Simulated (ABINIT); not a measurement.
Records of electronic-structure calculations.

```cif
data_sipbse3
_symmetry_space_group_name_H-M 'Pm-3m'
_symmetry_Int_Tables_number 221
_cell_length_a 4.8144
_cell_length_b 4.8144
_cell_length_c 4.8144
_cell_angle_alpha 90.000
_cell_angle_beta 90.000
_cell_angle_gamma 90.000
_cell_volume 111.59
loop_
_atom_site_label
_atom_site_type_symbol
_atom_site_symmetry_multiplicity
_atom_site_Wyckoff_symbol
_atom_site_fract_x
_atom_site_fract_y
_atom_site_fract_z
_atom_site_occupancy
Pb1 Pb 1 a 0.00000 0.00000 0.00000 1
Si1 Si 1 b 0.50000 0.50000 0.50000 1
Se1 Se 3 c 0.50000 0.50000 0.00000 1
_calc_subject 'SiPbSe3 (Pm-3m): zone-centre phonons'
_calc_method 'DFT LDA, scalar-relativistic, plane waves, HGH norm-conserving pseudopotentials'
_calc_program 'ABINIT 10.8.3'
_calc_settings_of_one_run 'cutoff 20 Ha, 6×6×6 k-mesh, nonlocal form Legendre, Gaussian occupations, smearing width 0.01 Ha, q point (0, 0, 0), tolvrs 1.00e-10'
_calc_notes 'The structure was built from a prototype and need not be the compound’s stable phase. The program’s warnings: Pseudopotential file pspxc: 1, not equal TO input ixc: 7 
. These are harmonic frequencies at zero temperature: anharmonic shifts and linewidths and thermal expansion are left out. Spin-orbit coupling is left out, which can matter for the heavy elements here. The HGH files keep few electrons and have no core correction, which is cheap but rough for Pb. In a metal the frequencies hang on the k mesh and the smearing, most of all near Kohn anomalies.'
_calc_space_group_after_relaxation 'Pm-3m'
_calc_volume_per_atom '22.3 Å³'
_calc_highest_optical_zone_centre_mode_no_lo_to_term '222.3 cm⁻¹'
_calc_lowest_optical_zone_centre_mode '-103.1 cm⁻¹'
_calc_imaginary_optical_modes_at_the_zone_centre_no_q_mesh_in_this_session 'yes'
```

Measured cost of this study's runs, whether or not they are used above (ABINIT, LDA, SiPbSe3, 5 atoms), on shared hosts:

| run | k-mesh | cutoff | hardware | runs | wall time |
| --- | --- | --- | --- | --- | --- |
| single point | 4×4×4 | 20 Ha | 4 MPI ranks of Arm Neoverse N1 | 1 | 9.7 s |
| relax cell and atoms | 4×4×4 | 21 Ha | 4 MPI ranks of Arm Neoverse N1 | 1 | 69 s |
| relax cell and atoms | 6×6×6 | 26 Ha | 4 MPI ranks of Arm Neoverse N1 | 1 | 1.7 min |
| single point | 6×6×6 | 20 Ha | 4 MPI ranks of Arm Neoverse N1 | 1 | 25 s |
| zone-centre linear response | 6×6×6 | 20 Ha | 4 MPI ranks of Arm Neoverse N1 | 1 | 3.6 min |
| zone-centre analysis | 6×6×6 | 20 Ha | 1 thread of Arm Neoverse N1 | 2 | 0.58 to 0.61 s each |

Each time is that of one step. Some steps read the files of earlier runs, which need not all be listed here.

[Host names and launcher messages were left out of these logs when they were recorded.]

[Logs are printed without paths, hosts, clocks, repeated set-up lines and the standing remarks that a program may print on its own settings, such as how far it seeks lower states.]

[Hosts, paths, dates, database ids (printed as entryN), source tags and the programs' standing remarks are cut or masked in the printed files.]
